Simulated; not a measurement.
```
Gap series from V(110) / 4.75 Å vacuum / V(110)
1.0
     1.51300   -2.13971    0.00000
     1.51300    2.13971    0.00000
     0.00000    0.00000   65.82351
V
24
Direct
  0.00000 0.00000 0.10634
  0.50000 0.50000 0.13885
  0.00000 0.00000 0.17136
  0.50000 0.50000 0.20387
  0.00000 0.00000 0.23637
  0.50000 0.50000 0.26888
  0.00000 0.00000 0.30139
  0.50000 0.50000 0.33389
  0.00000 0.00000 0.36640
  0.50000 0.50000 0.39891
  0.00000 0.00000 0.43141
  0.50000 0.50000 0.46392
  0.50000 0.50000 0.53608
  0.00000 0.00000 0.56859
  0.50000 0.50000 0.60109
  0.00000 0.00000 0.63360
  0.50000 0.50000 0.66611
  0.00000 0.00000 0.69861
  0.50000 0.50000 0.73112
  0.00000 0.00000 0.76363
  0.50000 0.50000 0.79613
  0.00000 0.00000 0.82864
  0.50000 0.50000 0.86115
  0.00000 0.00000 0.89366
# method: plane-wave DFT, PBE, PAW files; density and current solved under bias between two reservoirs (Landauer), atoms on ideal sites; PAW set soft_1
# program: unnamed code
# settings of one run: cutoff 420 eV, 8×8×1 k-mesh, Fermi-Dirac occupations, smearing width 0.1 eV, left face V(110), right face V(110), gap 4.75 A, plane to plane, PAW set soft 1
# cost: 3 runs, 28 min in all on 8 threads of Arm Neoverse V1, shared host (the runs of this entry)
# notes: This run has no spin polarisation, although V can carry a moment. The program’s warnings: xc potential rough in thin density. That is far under a work function; overlap of the surface potentials can’t be assumed to explain it, and resonant states of the two faces may carry the current.
# I/V at 0.6 V, gap 3.25 Å: 0.3270 G0 per cell
# I/V at 0.6 V, gap 4.75 Å: 0.09640 G0 per cell
# I/V at 0.6 V, gap 6.5 Å: 0.01314 G0 per cell
# decay constant β over all gaps: 0.993 Å⁻¹
# decay constant β between the two widest gaps: 1.14 Å⁻¹
# apparent barrier ħ²β²/8m from the widest gaps: 1.23 eV
```

[Logs are printed without paths, hosts, clocks, repeated set-up lines and the standing remarks that a program may print on its own settings, such as how far it seeks lower states.]

[Hosts, paths, dates, database ids (printed as entryN), source tags and the programs' standing remarks are cut or masked in the printed files.]
